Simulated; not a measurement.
# Photoemission of amorphous SiO, part 3 of 3

How wide do site differences make the core lines of amorphous SiO?

DFT, PBE, plane-wave PAW, scalar-relativistic; PAW set soft_1.

So far. Step 7 (Valence states): The largest force component on a free atom is 0.046 eV/Å, a little over the usual target of 0.03 eV/Å.

**11. Z+1 stand-in on atom 22**

System of this step: Si21O20F. The cell holds 42 atoms: 21 Si, 1 F and 20 O. Cell: a = 8.942 Å, b = 8.942 Å, c = 8.942 Å, α = 90.0°, β = 90.0°, γ = 90.0°.

The same swap on atom 22.

Input file input.yaml:

```yaml
crystal:
  lattice:
    - [8.9421172301, 0.0, 0.0]
    - [0.0, 8.9421172301, 0.0]
    - [0.0, 0.0, 8.9421172301]
  atoms:
    - { symbol: Si, position: [0.5683476479, 1.0849529681, 0.5428756229] }
    - { symbol: Si, position: [0.4100339422, 0.2856374089, 0.3344144762] }
    - { symbol: Si, position: [0.5844463708, 0.0714581113, -0.1214813689] }
    - { symbol: Si, position: [0.7757452275, 0.8038006021, 0.0017706286] }
    - { symbol: Si, position: [0.8380598306, 0.2425176481, 0.2082222065] }
    - { symbol: Si, position: [0.8270632534, 0.0093316627, 0.8494386415] }
    - { symbol: Si, position: [0.617359671, 1.2707426083, 0.0509825585] }
    - { symbol: Si, position: [1.0335506336, 1.263822371, -0.0774229455] }
[... 30 atom lines left out ...]
    - { symbol: O, position: [0.7090152881, 0.7479133627, 0.1695430658] }
    - { symbol: O, position: [0.4188838881, 0.7644871674, 0.7617153734] }
    - { symbol: O, position: [0.6844458073, 0.739518638, 0.6265973887] }
    - { symbol: O, position: [1.1733781641, 1.1462330009, 0.9271696263] }
kpoints:
  mp_grid: { grid: [2, 2, 2] }
scf:
  occupations: { method: fermi_dirac, width: 0.03 }
  n_extra_bands: 31
hamiltonian:
  xc: pbe
  pseudopotentials: { kind: paw, paw: { folder: soft_1 } }
output:
  forces: true
```

Command:

```sh
dft run input.yaml --threads 8 --pin off --max-ram 23552MiB --backend cpu --events-out ev --progress --plain --runs-dir out
```

Wall time 15 s (8 threads of Arm Neoverse V2, shared host); peak memory 3.4 GiB.

This step gave:

```yaml
free_energy: -25522.2283 eV
energy_at_zero_smearing: -25522.2149 eV
smearing_term_ts: 0.02688 eV
fermi_energy: 5.322 eV
```

**12. Z+1 stand-in on atom 23**

System of this step: Si21O20F. The cell holds 42 atoms: 21 Si, 20 O and 1 F. Cell: a = 8.942 Å, b = 8.942 Å, c = 8.942 Å, α = 90.0°, β = 90.0°, γ = 90.0°.

The same swap on atom 23.

input.yaml, as its differences from that of step 11:

```diff
@@ -27,4 +27,4 @@
     - { symbol: Si, position: [0.8302132984, 0.4321757846, 0.5229411184] }
-    - { symbol: F, position: [0.8990731257, 0.1840185791, -0.1732474373] }
-    - { symbol: O, position: [0.0722673153, 0.4207696945, 0.8309873294] }
+    - { symbol: O, position: [0.8990731257, 0.1840185791, -0.1732474373] }
+    - { symbol: F, position: [0.0722673153, 0.4207696945, 0.8309873294] }
     - { symbol: O, position: [0.8476532613, 0.0635739918, 0.2626904719] }
```

Wall time 15 s (8 threads); peak memory 3.4 GiB.

Numbers from this step:

```yaml
free_energy: -25521.2894 eV
energy_at_zero_smearing: -25521.2770 eV
smearing_term_ts: 0.02480 eV
fermi_energy: 5.391 eV
```

**13. Z+1 stand-in on atom 24**

System of this step: Si21O20F. The cell holds 42 atoms: 21 Si, 20 O and 1 F. Its edges and angles: a = 8.942 Å, b = 8.942 Å, c = 8.942 Å, α = 90.0°, β = 90.0°, γ = 90.0°.

The same swap on atom 24.

input.yaml, as its differences from that of step 12:

```diff
@@ -28,4 +28,4 @@
     - { symbol: O, position: [0.8990731257, 0.1840185791, -0.1732474373] }
-    - { symbol: F, position: [0.0722673153, 0.4207696945, 0.8309873294] }
-    - { symbol: O, position: [0.8476532613, 0.0635739918, 0.2626904719] }
+    - { symbol: O, position: [0.0722673153, 0.4207696945, 0.8309873294] }
+    - { symbol: F, position: [0.8476532613, 0.0635739918, 0.2626904719] }
     - { symbol: O, position: [0.2006626122, 0.4877508801, 0.5658372841] }
```

Run time: 15 s. Hardware: 8 threads; peak memory 3.4 GiB.

This step gave:

```yaml
free_energy: -25522.1577 eV
energy_at_zero_smearing: -25522.1480 eV
smearing_term_ts: 0.01952 eV
fermi_energy: 5.282 eV
```

**14. Shifts from the Z+1 runs**

An atom with a screened core hole acts like the next element, so the difference of two such total energies is the shift between the two sites; positive is more bound. Shifts count from the last listed atom of each element.

| atom | region | replaced by | shell meant | free energy (eV) | shift (eV) |
| --- | --- | --- | --- | --- | --- |
| Si1 | - | P | 2p | -25401.665 | +1.34 |
| Si2 | - | P | 2p | -25400.411 | +2.59 |
| Si3 | - | P | 2p | -25403.006 | +0.00 |
| O22 | - | F | 1s | -25522.228 | -0.07 |
| O23 | - | F | 1s | -25521.289 | +0.87 |
| O24 | - | F | 1s | -25522.158 | +0.00 |

The stand-in's nearest image is 8.9 Å away. The method gives no absolute levels and the same shift for every shell of an atom.

**15. Results**

| Quantity | Value |
| --- | --- |
| strongest listed peak within 13 eV of the zero, at 1486.7 eV | 10.7 eV binding, mostly Si 3s |
| strongest listed peak within 13 eV of the zero, at 21.2 eV | 4.9 eV binding, mostly O 2p |
| spread of the Si level over the listed sites | 2.59 eV |
| spread of the O level over the listed sites | 0.94 eV |

What this shows: Over the listed sites the core levels spread as follows: Si 2.59 eV and O 0.94 eV. Among the sites run, the most bound Si 2p level is that of Si2, bonded to 3 O and 1 Si; the least bound, 2.59 eV shallower, that of Si3, bonded to 3 Si and 1 O. That is the order that electronegative neighbours give as a rule, though screening of the hole enters too. Among the sites run, the most bound O 1s level is that of O23, bonded to 2 Si; the least bound, 0.94 eV shallower, that of O22, bonded to 2 Si. With the next element in place the extra electron enters the lowest empty band of the cell, and its attraction to the stand-in enters the order. At 21.2 eV the valence spectrum has its highest listed peaks within 10.8 eV at 4.9 eV (O 2p) and 8.2 eV (O 2p). At 1486.7 eV the valence spectrum has its highest listed peaks within 13 eV at 1.0 eV (Si 3s), 5.3 eV (mixed, O 2p leading), 6.3 eV (mixed, Si 3s leading), 8.6 eV (Si 3s) and 10.7 eV (Si 3s), and the deeper O 2s line at 20.7 eV is higher still. The shell named is the one with most of the intensity, cross sections included, not always the one with most states there. In the main run, from 1486.7 eV towards hard X-rays the Si 3s share grows by 12 points, as its cross section falls more slowly with photon energy than those of the shells it gains on. The spectra rest on a 2×2×2 mesh, so closely spaced maxima can be ripples of the mesh. The dynamics last under a picosecond in a cell of a few dozen atoms, so the model holds more coordination defects than a real glass, and only a few sites got holes.

[Logs are printed without paths, hosts, clocks, repeated set-up lines and the standing remarks that a program may print on its own settings, such as how far it seeks lower states.]

[Hosts, paths, dates, database ids (printed as entryN), source tags and the programs' standing remarks are cut or masked in the printed files.]

[Maps of the electrostatic potential energy from the program leave out the sawtooth potential of an applied field or a dipole correction, so their vacuum need not be flat; work functions include it.]
